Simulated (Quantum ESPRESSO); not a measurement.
# Carriers in ZnS (2H polytype, cell built by hand), part 2 of 7

Wanted: the gap, valleys, effective masses and constant-relaxation-time transport of ZnS (2H polytype, cell built by hand).

Quantum ESPRESSO 7.5; DFT PBEsol, scalar-relativistic, plane waves, GBRV ultrasoft pseudopotentials.

So far, gap on the ground-state mesh (eV): step 2 (a first look on a coarse mesh) 2.04.

### 3. Relaxation

Band edges move by tens of meV for each per cent of volume, so cell and ions are relaxed before anything is read from the bands.

Input file relax.in:

```
 &control
    calculation='vc-relax',
    prefix='x',
    outdir='./tmp',
    pseudo_dir='./pseudo',
    tprnfor=.true.,
    tstress=.true.,
    forc_conv_thr=2.0d-05,
    etot_conv_thr=1.0d-07,
    nstep=40,
 /
 &system
    ibrav=0,
    nat=4,
    ntyp=2,
    ecutwfc=45.0,
    ecutrho=270.0,
    occupations='fixed',
    nbnd=28,
 /
 &electrons
    conv_thr=1.0d-11,
    mixing_beta=0.7,
    electron_maxstep=100,
 /
 &ions
 /
 &cell
    press_conv_thr=0.1,
 /
ATOMIC_SPECIES
 Zn     65.3800  Zn.upf
 S      32.0600  S.upf
CELL_PARAMETERS angstrom
     3.823000000    0.000000000    0.000000000
    -1.911500000    3.310815000    0.000000000
     0.000000000    0.000000000    6.242933000
ATOMIC_POSITIONS crystal
 Zn     0.333333000   0.666667000   0.000000000
 Zn     0.666667000   0.333333000   0.500000000
 S      0.333333000   0.666667000   0.375000000
 S      0.666667000   0.333333000   0.875000000
K_POINTS automatic
 9 9 4 0 0 0
```

Launch:

```sh
> OMP_NUM_THREADS=1 mpirun -n 4 pw.x -nk 4 -in relax.in > relax.out
```

What it wrote:

```text
[banner, memory and clock lines left out]
Program PWSCF v.7.5

     Message from routine setup:
     using ibrav=0 with symmetry is DISCOURAGED, use correct ibrav instead

     G-vector sticks info

     bravais-lattice index     =            0
     lattice parameter (alat)  =       7.2244  a.u.
     unit-cell volume          =     533.2422 (a.u.)^3
     number of atoms/cell      =            4
     number of atomic types    =            2
     number of electrons       =        52.00
     number of Kohn-Sham states=           28
     kinetic-energy cutoff     =      45.0000  Ry
     charge density cutoff     =     270.0000  Ry
     scf convergence threshold =      1.0E-11
     mixing beta               =       0.7000
     number of iterations used =            8  plain     mixing
     energy convergence thresh.=      1.0E-07
     force convergence thresh. =      2.0E-05
     press convergence thresh. =      1.0E-01
     Exchange-correlation= SLA  PW   PSX  PSC
                           (   1   4  10   8   0   0   0)
     nstep                     =           40

     celldm(1)=   7.224423  celldm(2)=   0.000000  celldm(3)=   0.000000
     celldm(4)=   0.000000  celldm(5)=   0.000000  celldm(6)=   0.000000

     crystal axes: (cart. coord. in units of alat)
               a(1) = (   1.000000   0.000000   0.000000 )
               a(2) = (  -0.500000   0.866025   0.000000 )
               a(3) = (   0.000000   0.000000   1.632993 )

     reciprocal axes: (cart. coord. in units 2 pi/alat)
               b(1) = (  1.000000  0.577350 -0.000000 )
               b(2) = (  0.000000  1.154701  0.000000 )
               b(3) = (  0.000000 -0.000000  0.612372 )

     PseudoPot. # 1 for Zn read from file:
     ./pseudo/Zn.upf
     Pseudo is Ultrasoft, Zval = 20.0
     Using radial grid of  943 points,  6 beta functions with:
                l(1) =   0
                l(2) =   0
                l(3) =   1
                l(4) =   1
                l(5) =   2
                l(6) =   2
     Q(r) pseudized with  8 coefficients,  rinner =    1.100   1.100   1.100
                                                       1.100   1.100

     PseudoPot. # 2 for S  read from file:
     ./pseudo/S.upf
     Pseudo is Ultrasoft + core correction, Zval =  6.0
     Using radial grid of  907 points,  6 beta functions with:
                l(1) =   0
                l(2) =   0
                l(3) =   1
                l(4) =   1
                l(5) =   2
                l(6) =   2
     Q(r) pseudized with  8 coefficients,  rinner =    1.300   1.300   1.300
                                                       1.300   1.300

     atomic species   valence    mass     pseudopotential
     Zn               20.00    65.38000     Zn( 1.00)
     S                 6.00    32.06000     S ( 1.00)

     12 Sym. Ops. (no inversion) found ( 6 have fractional translation)

   Cartesian axes

     site n.     atom                  positions (alat units)
         1        Zn     tau(   1) = (  -0.0000005   0.5773505   0.0000000  )
         2        Zn     tau(   2) = (   0.5000005   0.2886748   0.8164966  )
         3        S      tau(   3) = (  -0.0000005   0.5773505   0.6123724  )
         4        S      tau(   4) = (   0.5000005   0.2886748   1.4288690  )

     number of k points=    36
                       cart. coord. in units 2pi/alat
        k(    1) = (   0.0000000   0.0000000   0.0000000), wk =   0.0061728
        k(    2) = (   0.0000000   0.0000000   0.1530931), wk =   0.0123457
        k(    3) = (   0.0000000   0.0000000  -0.3061862), wk =   0.0061728
        k(    4) = (   0.0000000   0.1283001   0.0000000), wk =   0.0370370
        k(    5) = (   0.0000000   0.1283001   0.1530931), wk =   0.0740741
        k(    6) = (   0.0000000   0.1283001  -0.3061862), wk =   0.0370370
        k(    7) = (   0.0000000   0.2566001   0.0000000), wk =   0.0370370
        k(    8) = (   0.0000000   0.2566001   0.1530931), wk =   0.0740741
        k(    9) = (   0.0000000   0.2566001  -0.3061862), wk =   0.0370370
        k(   10) = (   0.0000000   0.3849002   0.0000000), wk =   0.0370370
        k(   11) = (   0.0000000   0.3849002   0.1530931), wk =   0.0740741
        k(   12) = (   0.0000000   0.3849002  -0.3061862), wk =   0.0370370
        k(   13) = (   0.0000000   0.5132003   0.0000000), wk =   0.0370370
        k(   14) = (   0.0000000   0.5132003   0.1530931), wk =   0.0740741
        k(   15) = (   0.0000000   0.5132003  -0.3061862), wk =   0.0370370
        k(   16) = (   0.1111111   0.1924501   0.0000000), wk =   0.0370370
[...]
Dense  grid:    39835 G-vectors     FFT dimensions: (  40,  40,  64)

     Smooth grid:    21735 G-vectors     FFT dimensions: (  32,  32,  54)

     Initial potential from superposition of free atoms

     starting charge      51.9997, renormalised to      52.0000
     Starting wfcs are   34 randomized atomic wfcs

     per-process dynamical memory:    62.4 Mb

     Self-consistent Calculation

     iteration #  1     ecut=    45.00 Ry     beta= 0.70
     Davidson diagonalization with overlap
     ethr =  1.00E-02,  avg # of iterations =  2.7

     Threshold (ethr) on eigenvalues was too large:
     Diagonalizing with lowered threshold

     Davidson diagonalization with overlap
     ethr =  3.73E-04,  avg # of iterations =  2.2

     total energy              =    -970.65812918 Ry
     estimated scf accuracy    <       0.19475014 Ry

     iteration #  2     ecut=    45.00 Ry     beta= 0.70
     Davidson diagonalization with overlap
     ethr =  3.75E-04,  avg # of iterations =  3.1

     total energy              =    -970.70577597 Ry
     estimated scf accuracy    <       0.16545001 Ry

     iteration #  3     ecut=    45.00 Ry     beta= 0.70
     Davidson diagonalization with overlap
     ethr =  3.18E-04,  avg # of iterations =  2.0

     total energy              =    -970.74026079 Ry
     estimated scf accuracy    <       0.00475488 Ry

     iteration #  4     ecut=    45.00 Ry     beta= 0.70
     Davidson diagonalization with overlap
     ethr =  9.14E-06,  avg # of iterations =  5.2

     total energy              =    -970.74165172 Ry
     estimated scf accuracy    <       0.00035547 Ry

     iteration #  5     ecut=    45.00 Ry     beta= 0.70
     Davidson diagonalization with overlap
     ethr =  6.84E-07,  avg # of iterations =  3.0

     total energy              =    -970.74167340 Ry
     estimated scf accuracy    <       0.00003009 Ry

     iteration #  6     ecut=    45.00 Ry     beta= 0.70
     Davidson diagonalization with overlap
     ethr =  5.79E-08,  avg # of iterations =  3.2

[...]
k(   34) = (   0.3373149   0.5842466   0.0000000), wk =   0.0123457
        k(   35) = (   0.3373149   0.5842466   0.1541226), wk =   0.0246914
        k(   36) = (   0.3373149   0.5842466  -0.3082453), wk =   0.0123457

     Dense  grid:    38719 G-vectors     FFT dimensions: (  40,  40,  64)

     Smooth grid:    21171 G-vectors     FFT dimensions: (  32,  32,  54)

     Initial potential from superposition of free atoms

     starting charge      51.9997, renormalised to      52.0000
     Starting wfcs are   34 randomized atomic wfcs

     per-process dynamical memory:    69.1 Mb

     Self-consistent Calculation

[...]
total energy              =    -970.74254831 Ry
[...]
iteration #  6     ecut=    45.00 Ry     beta= 0.70
     Davidson diagonalization with overlap
     ethr =  3.18E-08,  avg # of iterations =  3.4

     total energy              =    -970.74255250 Ry
     estimated scf accuracy    <       0.00000198 Ry

     iteration #  7     ecut=    45.00 Ry     beta= 0.70
     Davidson diagonalization with overlap
     ethr =  3.81E-09,  avg # of iterations =  2.9

     total energy              =    -970.74255331 Ry
     estimated scf accuracy    <       0.00000100 Ry

     iteration #  8     ecut=    45.00 Ry     beta= 0.70
     Davidson diagonalization with overlap
     ethr =  1.92E-09,  avg # of iterations =  2.0

     total energy              =    -970.74255348 Ry
     estimated scf accuracy    <       0.00000001 Ry

     iteration #  9     ecut=    45.00 Ry     beta= 0.70
     Davidson diagonalization with overlap
     ethr =  2.27E-11,  avg # of iterations =  6.8

     total energy              =    -970.74255350 Ry
     estimated scf accuracy    <          5.5E-09 Ry

     iteration # 10     ecut=    45.00 Ry     beta= 0.70
     Davidson diagonalization with overlap
     ethr =  1.06E-11,  avg # of iterations =  2.0

     total energy              =    -970.74255350 Ry
     estimated scf accuracy    <          5.4E-12 Ry

     iteration # 11     ecut=    45.00 Ry     beta= 0.70
     Davidson diagonalization with overlap
     ethr =  1.00E-13,  avg # of iterations =  4.3

     total energy              =    -970.74255350 Ry
     estimated scf accuracy    <          3.7E-11 Ry

     iteration # 12     ecut=    45.00 Ry     beta= 0.70
     Davidson diagonalization with overlap
     ethr =  1.00E-13,  avg # of iterations =  1.8

     total energy              =    -970.74255350 Ry
     estimated scf accuracy    <          4.9E-12 Ry

     iteration # 13     ecut=    45.00 Ry     beta= 0.70
     Davidson diagonalization with overlap
     ethr =  1.00E-13,  avg # of iterations =  1.0

     End of self-consistent calculation

[...]
k =-0.0000-0.0000-0.3082 (  2606 PWs)   bands (ev):

[...]
k =-0.0000 0.1298 0.0000 (  2653 PWs)   bands (ev):

[...]
k =-0.0000 0.1298 0.1541 (  2646 PWs)   bands (ev):

[...]
k =-0.0000 0.1298-0.3082 (  2636 PWs)   bands (ev):

[...]
k =-0.0000 0.2597 0.0000 (  2645 PWs)   bands (ev):

[...]
k =-0.0000 0.2597 0.1541 (  2646 PWs)   bands (ev):

[...]
k =-0.0000 0.2597-0.3082 (  2644 PWs)   bands (ev):

[...]
k =-0.0000 0.3895 0.0000 (  2643 PWs)   bands (ev):

[...]
k =-0.0000 0.3895 0.1541 (  2644 PWs)   bands (ev):

[...]
k =-0.0000 0.3895-0.3082 (  2630 PWs)   bands (ev):

[...]
k =-0.0000 0.5193 0.0000 (  2648 PWs)   bands (ev):

[...]
k =-0.0000 0.5193 0.1541 (  2627 PWs)   bands (ev):

[...]
k =-0.0000 0.5193-0.3082 (  2640 PWs)   bands (ev):

[...]
k = 0.1124 0.1947-0.3082 (  2646 PWs)   bands (ev):

[...]
k = 0.1124 0.3246-0.3082 (  2634 PWs)   bands (ev):

[...]
k = 0.1124 0.4544-0.3082 (  2624 PWs)   bands (ev):

[...]
k = 0.1124 0.5842 0.0000 (  2642 PWs)   bands (ev):

[...]
k = 0.1124 0.5842 0.1541 (  2640 PWs)   bands (ev):

[...]
k = 0.1124 0.5842-0.3082 (  2624 PWs)   bands (ev):

[...]
k = 0.2249 0.3895 0.0000 (  2622 PWs)   bands (ev):

[...]
k = 0.2249 0.3895 0.1541 (  2628 PWs)   bands (ev):

  -117.5945-117.5945 -71.9240 -71.9240 -71.9240 -71.9240 -71.9232 -71.9232
[...]
5.3270   5.9058  11.4683  12.0256

          k = 0.2249 0.3895-0.3082 (  2630 PWs)   bands (ev):

  -117.5945-117.5945 -71.9241 -71.9240 -71.9240 -71.9240 -71.9232 -71.9232
[...]
5.4687   5.4687  11.5057  11.5058

          k = 0.2249 0.5193 0.0000 (  2631 PWs)   bands (ev):

  -117.5945-117.5945 -71.9241 -71.9240 -71.9240 -71.9239 -71.9232 -71.9232
[...]
5.1344   5.2298  11.3774  12.4830

          k = 0.2249 0.5193 0.1541 (  2627 PWs)   bands (ev):

  -117.5945-117.5945 -71.9241 -71.9240 -71.9240 -71.9240 -71.9232 -71.9232
[...]
4.9060   5.5451  11.4563  12.1574

          k = 0.2249 0.5193-0.3082 (  2640 PWs)   bands (ev):

  -117.5945-117.5945 -71.9241 -71.9241 -71.9240 -71.9240 -71.9232 -71.9232
    -5.0837  -5.0836   0.6668   0.6668   0.7865   0.7865   0.9216   0.9216
     1.1064   1.1064   1.3791   1.3791   2.2476   2.2477   4.2408   4.2408
     5.5934   5.5935  11.3603  11.3603

          k = 0.3373 0.5842 0.0000 (  2616 PWs)   bands (ev):

  -117.5945-117.5944 -71.9240 -71.9240 -71.9240 -71.9240 -71.9232 -71.9231
    -5.0543  -5.0542   0.6094   0.8219   0.8219   0.9496   1.0222   1.0222
     1.0816   1.0982   1.3457   1.3458   2.6234   2.6235   3.0211   4.6272
     4.6273   4.8779  11.1014  13.0258

          k = 0.3373 0.5842 0.1541 (  2625 PWs)   bands (ev):

  -117.5945-117.5945 -71.9241 -71.9240 -71.9240 -71.9240 -71.9232 -71.9232
    -5.0454  -5.0453   0.6496   0.7697   0.7697   0.8956   1.0001   1.0001
     1.0756   1.0774   1.4061   1.4061   2.3642   2.3643   3.2655   4.5454
     5.1484   5.1485  11.7436  12.2505

          k = 0.3373 0.5842-0.3082 (  2634 PWs)   bands (ev):

  -117.5945-117.5945 -71.9241 -71.9240 -71.9240 -71.9240 -71.9232 -71.9232
    -5.0364  -5.0363   0.7143   0.7143   0.7612   0.7612   0.9866   0.9866
     1.0695   1.0695   1.4681   1.4681   2.1629   2.1630   3.8652   3.8652
     5.6521   5.6522  11.4897  11.4898

     highest occupied, lowest unoccupied level (ev):     7.0849    9.2494

!    total energy              =    -970.74255350 Ry
     estimated scf accuracy    <          6.5E-14 Ry

     The total energy is the sum of the following terms:
     one-electron contribution =    -902.73479249 Ry
     hartree contribution      =     465.30396217 Ry
     xc contribution           =    -100.31068537 Ry
     ewald contribution        =    -433.00103782 Ry

     convergence has been achieved in  13 iterations

     Forces acting on atoms (cartesian axes, Ry/au):

     atom    1 type  1   force =    -0.00000000   -0.00000000   -0.00000327
     atom    2 type  1   force =    -0.00000000   -0.00000000   -0.00000327
     atom    3 type  2   force =    -0.00000000   -0.00000000    0.00000327
     atom    4 type  2   force =     0.00000000    0.00000000    0.00000327

     Total force =     0.000007     Total SCF correction =     0.000000

     Computing stress (Cartesian axis) and pressure

          total   stress  (Ry/bohr**3)                   (kbar)     P=        0.44
   0.00000305   0.00000000   0.00000000            0.45        0.00        0.00
   0.00000000   0.00000305   0.00000000            0.00        0.45        0.00
   0.00000000   0.00000000   0.00000294            0.00        0.00        0.43

     XML data file, charge density, pseudopotentials, collected wavefunctions
```

Run time: 2.9 min. Hardware: 4 MPI ranks of Intel Xeon at 2.70GHz, shared host; peak memory 0.12 GiB; 12 min of CPU time.

Step by step:

```csv
step,energy less that of the first step (eV),largest force (eV/Å),volume (Å³)
1,0.0000,0.0079,79.02
2,-0.0102,0.0002,78.13
3,-0.0169,0.0130,76.83
4,-0.0171,0.0133,76.64
5,-0.0171,0.0117,76.63
6,-0.0171,0.0101,76.63
7,-0.0172,0.0079,76.63
8,-0.0172,0.0046,76.64
9,-0.0172,0.0001,76.65
10,-0.0172,0.0001,76.65
11,-0.0119,0.0001,76.65
```

| conventional cell, symmetrised | before | after | change |
| --- | --- | --- | --- |
| a (Å) | 3.823 | 3.778 | -1.2 % |
| b (Å) | 3.823 | 3.778 | -1.2 % |
| c (Å) | 6.243 | 6.201 | -0.7 % |
| volume (Å³/atom) | 19.75 | 19.16 | -3.0 % |

Numbers from this step:

- free energy: -13207.6253 eV
- energy per atom: -3301.9063 eV
- volume per atom: 19.16 Å³
- pressure: 0.04433 GPa
- gap on the ground-state mesh: 2.164 eV

The relaxation ends with a largest force of 8.4e-5 eV/Å.

[end of part 2 of 7]

[Launcher and loader lines and one remark on files are left out of these logs.]

[Logs are printed without paths, hosts, clocks, repeated set-up lines and the standing remarks that a program may print on its own settings, such as how far it seeks lower states.]

[Hosts, paths, dates, database ids (printed as entryN), source tags and the programs' standing remarks are cut or masked in the printed files.]
